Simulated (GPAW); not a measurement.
**A 7-layer slab of Ca(111): simulated STM images**

What would a tunnelling microscope show on a 7-layer slab of Ca(111)?

Main program and level: GPAW 26.7.0; GPAW, PAW setups; slab in vacuum, relaxation, in the first sound run; inputs show where later runs differ.

### Step 1. The structure

The cell holds 7 atoms: 7 Ca. Cell: a = 3.946 Å, b = 3.946 Å, c = 33.330 Å, α = 90.0°, β = 90.0°, γ = 60.0°. Vacuum lies along c.

### Step 2. Relaxation

Forces are removed first; all later runs use this geometry. The lowest 3 atoms are held at bulk positions and keep their forces.

Input file run.py:

```python
import json
import numpy as np
from ase import Atoms
from ase.constraints import FixAtoms
from ase.optimize import BFGS
from gpaw import GPAW, PW

slab = Atoms(
    ['Ca', 'Ca', 'Ca', 'Ca', 'Ca', 'Ca', 'Ca'],
    positions=[
        [0.00000, 0.00000, 7.00000],
        [1.97283, 1.13901, 10.22161],
        [3.94566, 2.27803, 13.44323],
        [0.00000, 0.00000, 16.66484],
        [1.97283, 1.13901, 19.88646],
        [3.94566, 2.27803, 23.10807],
        [0.00000, 0.00000, 26.32969]],
    cell=[[3.94566, 0.0, 0.0], [1.97283, 3.41704, 0.0], [0.0, 0.0, 33.32969]],
    pbc=[True, True, False])

slab.calc = GPAW(mode=PW(400), xc='PBE', kpts={'size': (9, 9, 1), 'gamma': True},
                 occupations={'name': 'fermi-dirac', 'width': 0.1}, nbands='160%',
                 convergence={'density': 1e-05}, maxiter=200,
                 poissonsolver={'dipolelayer': 'xy'},
                 symmetry={'tolerance': 1e-3, 'extra_ids': [1, 1, 1, 0, 0, 0, 0]}, txt='slab.txt')
result = {}
slab.set_constraint(FixAtoms([0, 1, 2]))
path = []
opt = BFGS(slab, maxstep=0.2)
opt.attach(lambda: path.append((slab.get_potential_energy(), slab.positions.tolist(), slab.get_forces().tolist())))
result['relaxed'] = bool(opt.run(fmax=0.03, steps=40))
result['path'] = path
energy = slab.get_potential_energy()
fermi = slab.calc.get_fermi_level()
v = slab.calc.get_electrostatic_potential().mean((0, 1)) - fermi
n = slab.calc.get_pseudo_density().mean((0, 1))
L = slab.cell[2, 2]
z = np.arange(len(v)) * L / len(v)
low, high = slab.positions[:, 2].min(), slab.positions[:, 2].max()
below, above = np.interp([low - 4.8, high + 4.8], z, v)
slopes = [np.interp(x, z, np.gradient(v, z)) for x in (low - 4.8, high + 4.8)]
eps = np.array([[slab.calc.get_eigenvalues(k, s) for k in range(len(slab.calc.get_ibz_k_points()))]
                for s in range(slab.calc.get_number_of_spins())]) - fermi
top, bottom = eps[eps < 0].max(), eps[eps > 0].min()
dipole = slab.get_dipole_moment()[2]
print(f'energy {energy:.4f} eV, Fermi level {fermi:.4f} eV, dipole {dipole:.5f} e A')
print(f'potential 4.8 A off the faces, from the Fermi level: lower {below:.4f} eV, upper {above:.4f} eV')
print(f'slope of the potential there: lower {slopes[0]:.5f}, upper {slopes[1]:.5f} eV/A')
print(f'nearest levels on the mesh: {top:.4f} and {bottom:.4f} eV')
print('magnetic moment', round(slab.get_magnetic_moment(), 3))
result.update(energy=energy, fermi=fermi, dipole=dipole, below=below, above=above, slopes=slopes, edges=[top, bottom],
              z=z.tolist(), v=v.tolist(), n=n.tolist(), positions=slab.positions.tolist(),
              forces=slab.get_forces(apply_constraint=False).tolist(), moments=slab.get_magnetic_moments().tolist())
json.dump(result, open('result.json', 'w'))
```

Started as:

```console
> OMP_NUM_THREADS=1 OPENBLAS_NUM_THREADS=1 python run.py
```

Log:

```text
Step          Energy          fmax
BFGS:    0      -13.449052        0.093212
BFGS:    1      -13.449225        0.091022
BFGS:    2      -13.452590        0.030001
BFGS:    3      -13.452636        0.036142
BFGS:    4      -13.452720        0.041031
BFGS:    5      -13.452969        0.047563
BFGS:    6      -13.453301        0.045575
BFGS:    7      -13.453611        0.029755
energy -13.2998 eV, Fermi level 1.2750 eV, dipole 0.00265 e A
potential 4.8 A off the faces, from the Fermi level: lower 3.0001 eV, upper 2.9656 eV
slope of the potential there: lower -0.00662, upper 0.00669 eV/A
nearest levels on the mesh: -0.0090 and 0.0197 eV
magnetic moment 0.0
```

It took 21 min on 1 thread of Intel Xeon Platinum 8375C at 2.90GHz (Ice Lake), shared host; peak memory 0.35 GiB.

Step by step:

| step | energy less that of the first step (eV) | largest force (eV/Å) |
| --- | --- | --- |
| 1 | 0.0000 | 0.0932 |
| 2 | -0.0002 | 0.0910 |
| 3 | -0.0035 | 0.0300 |
| 4 | -0.0035 | 0.0361 |
| 5 | -0.0036 | 0.0410 |
| 6 | -0.0039 | 0.0476 |
| 7 | -0.0043 | 0.0456 |
| 8 | -0.0048 | 0.0298 |

The atoms that moved most (Å):

| atom | dx | dy | dz | length |
| --- | --- | --- | --- | --- |
| Ca7 | 0.000 | 0.000 | -0.095 | 0.095 |
| Ca5 | 0.000 | 0.000 | 0.024 | 0.024 |
| Ca6 | 0.000 | 0.000 | 0.017 | 0.017 |

Final coordinates:

```xyz
7
Lattice="3.9457 0.0000 0.0000 1.9728 3.4170 0.0000 0.0000 0.0000 33.3297" Properties=species:S:1:pos:R:3
Ca    0.0000    0.0000    7.0000
Ca    1.9728    1.1390   10.2216
Ca    3.9457    2.2780   13.4432
Ca    0.0000    0.0000   16.6685
Ca    1.9728    1.1390   19.9101
Ca    3.9457    2.2780   23.1250
Ca    0.0000    0.0000   26.2349
```

Numbers from this step:

| Quantity | Value |
| --- | --- |
| dipole along the normal | 0.002652 e·Å |
| levels nearest the Fermi level on the mesh | -0.008984, 0.01967 eV from the Fermi level |
| upper work function | 2.966 eV |
| lower work function | 3.000 eV |

Electrostatic potential energy of an electron (without an applied field's), less the Fermi level, planar mean against z:

| z (Å) | electrostatic potential energy of an electron (without an applied field's), less the Fermi level, planar mean (eV) |
| --- | --- |
| 0 | 2.99 |
| 1 | 3.00 |
| 2 | 3.00 |
| 3 | 2.99 |
| 4 | 2.89 |
| 5 | 2.29 |
| 6 | -0.760 |
| 7 | -11.9 |
| 8 | -0.0970 |
| 9 | 0.979 |
| 10 | -10.1 |
| 11 | -1.84 |
| 12 | 1.57 |
| 13 | -6.37 |
| 14 | -4.56 |
| 15 | 1.72 |
| 16 | -3.05 |
| 17 | -8.30 |
| 18 | 1.37 |
| 19 | -0.743 |
| 20 | -11.5 |
| 21 | 0.405 |
| 22 | 0.577 |
| 23 | -11.1 |
| 24 | -1.01 |
| 25 | 0.963 |
| 26 | -9.84 |
| 27 | -2.54 |
| 28 | 1.89 |
| 29 | 2.79 |
| 30 | 2.94 |
| 31 | 2.97 |
| 32 | 2.97 |
| 33 | 2.97 |

The pseudo valence density, planar mean oscillates, so the rows of the table below give means over windows of 3.12 Å about each position, cut where the curve ends. Its maxima inside the range that stand out by 2 % of the span (Å: e/Å³): 7.1: 0.683, 10.2: 0.699, 13.5: 0.671, 16.7: 0.699, 20.0: 0.676, 23.1: 0.700, 26.2: 0.704. Its minima: 8.5: 0.0507, 11.9: 0.0508, 15.0: 0.0510, 18.3: 0.0504, 21.5: 0.0509, 24.6: 0.0543.

Pseudo valence density, planar mean against z; means over each step:

| z (Å) | pseudo valence density, planar mean (e/Å³) |
| --- | --- |
| 1.56 | 7.2e-5 |
| 4.68 | 0.0179 |
| 7.80 | 0.235 |
| 10.92 | 0.235 |
| 14.04 | 0.235 |
| 17.16 | 0.235 |
| 20.28 | 0.236 |
| 23.40 | 0.237 |
| 26.52 | 0.230 |
| 29.64 | 0.00290 |
| 32.76 | 1.4e-5 |

The relaxation lowered the energy of the cell by 0.00477 eV (energies extrapolated to zero smearing; the optimiser's log prints free energies). The largest force left on a free atom is 0.030 eV/Å.

### Step 3. Plane waves, PBE

With the geometry fixed, the planar mean of the potential gives the vacuum level on each side.

This step: GPAW, PAW setups; slab in vacuum (GPAW 26.7.0).

run.py: that of step 2 with these lines changed.

```diff
@@ -3,4 +3,3 @@
 from ase import Atoms
-from ase.constraints import FixAtoms
-from ase.optimize import BFGS
+from ase.dft.stm import STM
 from gpaw import GPAW, PW
@@ -13,6 +12,6 @@
         [3.94566, 2.27803, 13.44323],
-        [0.00000, 0.00000, 16.66484],
-        [1.97283, 1.13901, 19.88646],
-        [3.94566, 2.27803, 23.10807],
-        [0.00000, 0.00000, 26.32969]],
+        [-0.00000, 0.00000, 16.66852],
+        [1.97283, 1.13901, 19.91005],
+        [3.94566, 2.27803, 23.12499],
+        [-0.00000, -0.00000, 26.23489]],
     cell=[[3.94566, 0.0, 0.0], [1.97283, 3.41704, 0.0], [0.0, 0.0, 33.32969]],
@@ -24,10 +23,4 @@
                  poissonsolver={'dipolelayer': 'xy'},
-                 symmetry={'tolerance': 1e-3, 'extra_ids': [1, 1, 1, 0, 0, 0, 0]}, txt='slab.txt')
+                 symmetry={'tolerance': 1e-3}, txt='slab.txt')
 result = {}
-slab.set_constraint(FixAtoms([0, 1, 2]))
-path = []
-opt = BFGS(slab, maxstep=0.2)
-opt.attach(lambda: path.append((slab.get_potential_energy(), slab.positions.tolist(), slab.get_forces().tolist())))
-result['relaxed'] = bool(opt.run(fmax=0.03, steps=40))
-result['path'] = path
 energy = slab.get_potential_energy()
@@ -53,2 +46,16 @@
               forces=slab.get_forces(apply_constraint=False).tolist(), moments=slab.get_magnetic_moments().tolist())
+
+# Images need the states of the whole zone, up to time reversal
+slab.calc = slab.calc.fixed_density(symmetry={'point_group': False}, txt='states.txt',
+                                    convergence={'bands': 'CBM+1.8'})
+stm = STM(slab)
+result['stm'] = []
+for bias in [-2.0, -1.0, 1.5]:
+    height = high + 3.0
+    current = stm.get_averaged_current(bias, height)
+    x, y, h = stm.scan(bias, current)
+    i, f = divmod(height / L * stm.ldos.shape[2], 1)
+    I = abs((1 - f) * stm.ldos[:, :, int(i)] + f * stm.ldos[:, :, int(i) + 1])
+    print(f'bias {bias} V: mean current at 3.0 A {current:.4e}, corrugation {np.ptp(h):.4f} A')
+    result['stm'].append(dict(bias=bias, current=current, h=(h - high).tolist(), I=I.tolist()))
 json.dump(result, open('result.json', 'w'))
```

Log:

```text
energy -13.2998 eV, Fermi level 1.2750 eV, dipole 0.00263 e A
potential 4.8 A off the faces, from the Fermi level: lower 3.0000 eV, upper 2.9658 eV
slope of the potential there: lower -0.00662, upper 0.00670 eV/A
nearest levels on the mesh: -0.0090 and 0.0197 eV
magnetic moment 0.0
bias -2.0 V: mean current at 3.0 A 9.6777e-04, corrugation 0.0161 A
bias -1.0 V: mean current at 3.0 A 6.4677e-04, corrugation 0.0282 A
bias 1.5 V: mean current at 3.0 A 3.5580e-03, corrugation 0.1380 A
```

It took 16 min on 1 thread; peak memory 0.76 GiB.

Numbers from this step:

```yaml
dipole_along_the_normal: 0.002627 e·Å
levels_nearest_the_fermi_level_on_the_mesh: -0.008982, 0.01966 eV from the Fermi level
corrugation_minus_2: 0.01605 Å
corrugation_minus_1: 0.02821 Å
corrugation_1p5: 0.1380 Å
```

Electrostatic potential energy of an electron (without an applied field's), less the Fermi level, planar mean against z:

z (Å), electrostatic potential energy of an electron (without an applied field's), less the Fermi level, planar mean (eV) and a bar from the least value:
```
        0        3.0 ##############################
        1        3.0 ##############################
        2        3.0 ##############################
        3        3.0 ##############################
        4        2.9 ##############################
        5        2.3 #############################
        6       -0.8 ######################
        7      -11.9 
        8       -0.1 ########################
        9        1.0 ##########################
       10      -10.1 ####
       11       -1.8 ####################
       12        1.6 ###########################
       13       -6.4 ###########
       14       -4.6 ###############
       15        1.7 ###########################
       16       -3.0 ##################
       17       -8.3 #######
       18        1.4 ###########################
       19       -0.7 ######################
       20      -11.5 #
       21        0.4 #########################
       22        0.6 #########################
       23      -11.1 ##
       24       -1.0 ######################
       25        1.0 ##########################
       26       -9.8 ####
       27       -2.5 ###################
       28        1.9 ############################
       29        2.8 ##############################
       30        2.9 ##############################
       31        3.0 ##############################
       32        3.0 ##############################
       33        3.0 ##############################
```

The pseudo valence density, planar mean oscillates, so the rows of the table below give means over windows of 3.12 Å about each position, cut where the curve ends. Its maxima inside the range that stand out by 2 % of the span (Å: e/Å³): 7.1: 0.683, 10.2: 0.699, 13.5: 0.671, 16.7: 0.699, 20.0: 0.676, 23.1: 0.700, 26.2: 0.704. Its minima: 8.5: 0.0507, 11.9: 0.0508, 15.0: 0.0510, 18.3: 0.0504, 21.5: 0.0509, 24.6: 0.0543.

Pseudo valence density, planar mean against z; means over each step:

z (Å), pseudo valence density, planar mean (e/Å³) and a bar:
```
     1.56      0.000 
     4.68      0.018 ##
     7.80      0.235 ##############################
    10.92      0.235 ##############################
    14.04      0.235 ##############################
    17.16      0.235 ##############################
    20.28      0.236 ##############################
    23.40      0.237 ##############################
    26.52      0.230 #############################
    29.64      0.003 
    32.76      0.000
```

Tip height over the top atom over a1 and a2. Sample bias -2 V, constant current at the mean current 3.0 Å over the top atom.

Values in Å, 12 rows by 16 columns, each cell a mean:
```
2.991 2.992 2.993 2.995 2.998 3.000 3.001 3.003 3.004 3.004 3.003 3.001 3.000 2.997 2.995 2.993
2.994 2.993 2.994 2.995 2.998 3.000 3.002 3.004 3.005 3.006 3.005 3.004 3.002 3.000 2.998 2.996
2.997 2.996 2.995 2.996 2.998 3.000 3.002 3.004 3.005 3.006 3.006 3.005 3.004 3.003 3.001 2.999
2.999 2.998 2.998 2.998 2.999 2.999 3.001 3.004 3.005 3.006 3.007 3.007 3.005 3.005 3.003 3.001
3.001 3.000 2.999 2.999 2.999 3.000 3.001 3.003 3.005 3.006 3.006 3.006 3.006 3.006 3.005 3.003
3.002 3.002 3.001 2.999 2.999 3.000 3.001 3.002 3.004 3.005 3.005 3.005 3.005 3.005 3.005 3.004
3.002 3.002 3.001 3.001 2.999 3.000 3.001 3.001 3.002 3.002 3.003 3.003 3.004 3.004 3.003 3.002
3.000 3.000 3.001 3.000 3.000 3.000 3.000 3.000 3.001 3.001 3.000 3.000 3.001 3.001 3.001 3.000
2.998 2.999 2.999 2.999 2.999 3.000 3.000 2.999 2.999 2.999 2.999 2.999 2.998 2.998 2.998 2.998
2.995 2.997 2.997 2.998 2.999 3.000 3.001 3.001 3.000 2.999 2.998 2.998 2.996 2.995 2.994 2.994
2.992 2.994 2.995 2.997 2.999 3.000 3.001 3.002 3.002 3.000 2.999 2.998 2.996 2.994 2.993 2.992
2.991 2.992 2.994 2.996 2.998 2.999 3.001 3.002 3.002 3.001 3.000 2.999 2.997 2.995 2.993 2.991
```
Columns: a1 from 0 to 0.95; rows upwards: a2 from 0 to 0.95.

Local density of states summed over the bias window over a1 and a2. Sample bias -2 V, constant height 3.0 Å over the top atom.

Ten even steps from '_' (9.53 × 1e-4 arbitrary) to '@' (9.79 × 1e-4 arbitrary):
```
______..::==++++**##%%%%##**++++==::..__
______..::--++**##%%%%@@%%%%##**++--::..
........::--++**##%%%%@@@@%%%%##**++--::
--::..::--==++**##%%%%@@@@@@%%%%##**++==
==--------==++**##%%%%%%@@@@%%%%%%##**++
++====--====++++##%%%%%%@@@@@@%%%%%%##++
++++========++++**%%%%@@@@@@@@@@@@%%%%**
**++++++==++++++**##%%@@@@@@@@@@@@@@%%##
##****++====++****##%%@@@@@@%%%%@@@@@@%%
####****++==++****####%%%%%%%%%%%%%%%%%%
######**++++++++**########%%%%%%%%%%%%##
**********++++++************##########**
++++****++++++++++++****++++++********++
++++++++++++++++++++++++++++++++++++++++
======++====++++++++====++========----==
----========++++**++++========----::::::
..::----==++++********++++==----::......
__....--====++****##****++====--....____
____..::--==++++**####**++++==--::..____
______..--==++++**######**++++==--..____
```
Columns: a1 from 0 to 0.95; rows upwards: a2 from 0 to 0.95.

Tip height over the top atom over a1 and a2. Sample bias -1 V, constant current at the mean current 3.0 Å over the top atom.

Values in Å, 12 rows by 16 columns, each cell a mean:
```
2.983 2.984 2.985 2.989 2.994 2.999 3.002 3.005 3.007 3.007 3.005 3.002 2.998 2.994 2.989 2.985
2.987 2.986 2.987 2.989 2.994 2.998 3.002 3.005 3.008 3.009 3.008 3.006 3.002 2.999 2.995 2.991
2.993 2.991 2.991 2.992 2.995 2.999 3.002 3.005 3.007 3.009 3.010 3.008 3.006 3.003 3.000 2.997
2.999 2.997 2.996 2.996 2.998 2.999 3.002 3.005 3.008 3.009 3.010 3.010 3.009 3.007 3.005 3.002
3.002 3.001 3.000 2.999 3.000 3.001 3.002 3.005 3.008 3.009 3.010 3.010 3.010 3.009 3.008 3.006
3.005 3.004 3.003 3.002 3.001 3.002 3.004 3.005 3.007 3.008 3.008 3.008 3.007 3.008 3.008 3.007
3.004 3.005 3.005 3.004 3.003 3.003 3.004 3.005 3.005 3.004 3.005 3.005 3.004 3.004 3.005 3.004
3.000 3.002 3.003 3.004 3.004 3.004 3.004 3.004 3.003 3.002 3.001 3.000 3.000 3.000 3.000 3.000
2.997 2.998 3.000 3.001 3.002 3.003 3.004 3.002 3.001 3.001 2.999 2.998 2.996 2.995 2.995 2.995
2.990 2.992 2.995 2.998 3.001 3.003 3.004 3.004 3.002 3.001 2.998 2.995 2.992 2.990 2.988 2.988
2.985 2.987 2.991 2.994 2.999 3.002 3.004 3.005 3.004 3.002 2.999 2.996 2.991 2.988 2.985 2.984
2.983 2.984 2.987 2.991 2.996 2.999 3.002 3.005 3.005 3.004 3.001 2.998 2.993 2.989 2.985 2.983
```
Columns: a1 from 0 to 0.95; rows upwards: a2 from 0 to 0.95.

[end of part 1 of 2]

[Logs are printed without paths, hosts, clocks, repeated set-up lines and the standing remarks that a program may print on its own settings, such as how far it seeks lower states.]

[Hosts, paths, dates, database ids (printed as entryN), source tags and the programs' standing remarks are cut or masked in the printed files.]
